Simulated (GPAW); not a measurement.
Computed results, one entry a study.

```cif
data_w17co
_symmetry_space_group_name_H-M 'P 1'
_symmetry_Int_Tables_number 1
_cell_length_a 9.0000
_cell_length_b 9.0000
_cell_length_c 38.2500
_cell_angle_alpha 90.000
_cell_angle_beta 90.000
_cell_angle_gamma 90.000
_cell_volume 3098.25
loop_
_atom_site_label
_atom_site_type_symbol
_atom_site_fract_x
_atom_site_fract_y
_atom_site_fract_z
_atom_site_occupancy
W1 W 0.50000 0.50000 0.02941 1
W2 W 0.50000 0.50000 0.08824 1
W3 W 0.50000 0.50000 0.14706 1
W4 W 0.50000 0.50000 0.20588 1
W5 W 0.50000 0.50000 0.26471 1
W6 W 0.50000 0.50000 0.32353 1
W7 W 0.50000 0.50000 0.38235 1
W8 W 0.61972 0.50000 0.43786 1
W9 W 0.52944 0.50000 0.50000 1
C10 C 0.74120 0.50000 0.50000 1
O11 O 0.87655 0.50000 0.50000 1
W12 W 0.61972 0.50000 0.56214 1
W13 W 0.50000 0.50000 0.61765 1
W14 W 0.50000 0.50000 0.67647 1
W15 W 0.50000 0.50000 0.73529 1
W16 W 0.50000 0.50000 0.79412 1
W17 W 0.50000 0.50000 0.85294 1
W18 W 0.50000 0.50000 0.91176 1
W19 W 0.50000 0.50000 0.97059 1
_calc_subject 'Geometry or basis: what sets the conductance of a W chain with CO on top of one atom'
_calc_method 'GPAW LCAO, PAW setups; Landauer transmission from Green's functions with principal layers (ASE), zero bias (and 2 further levels or steps)'
_calc_program 'GPAW 26.7.0'
_calc_settings_of_one_run 'DZP basis, PBE, grid spacing 0.18 Å, smearing width 0.1 eV, energies (-2, 2, 0.025) eV, broadening 0.0001 eV, 1×1×2 SCF mesh, 10 k-points along the leads, period 11.25 Å, temperature 300 K, bias (0.1, 0.2, 0.5, 1, 1.5, 2) V'
_calc_cost '7 runs, 2.7 h in all on 1 thread of Arm Neoverse N1, shared host (the runs of this entry)'
_calc_notes 'The leads kept an estimated spacing and the cell its length, so the junction may be under some tension or compression. The geometry comes from the orbital basis, which tends to overbind, and kept the symmetry of the start, so a structure of lower symmetry may lie lower. The run had no spin polarisation, so a magnetic state, which chains and small molecules with open shells often have, wasn’t tested. Spin-orbit coupling is left out, which matters for the heavy atoms here. The currents use the zero-bias T(E) throughout, which holds only while the bias is small against the distance to the nearest feature.'
_calc_conductance '3.64 G₀'
_calc_transmission_at_the_fermi_level_mean_of_the_spins '3.65'
```

[Logs are printed without paths, hosts, clocks, repeated set-up lines and the standing remarks that a program may print on its own settings, such as how far it seeks lower states.]

[Hosts, paths, dates, database ids (printed as entryN), source tags and the programs' standing remarks are cut or masked in the printed files.]
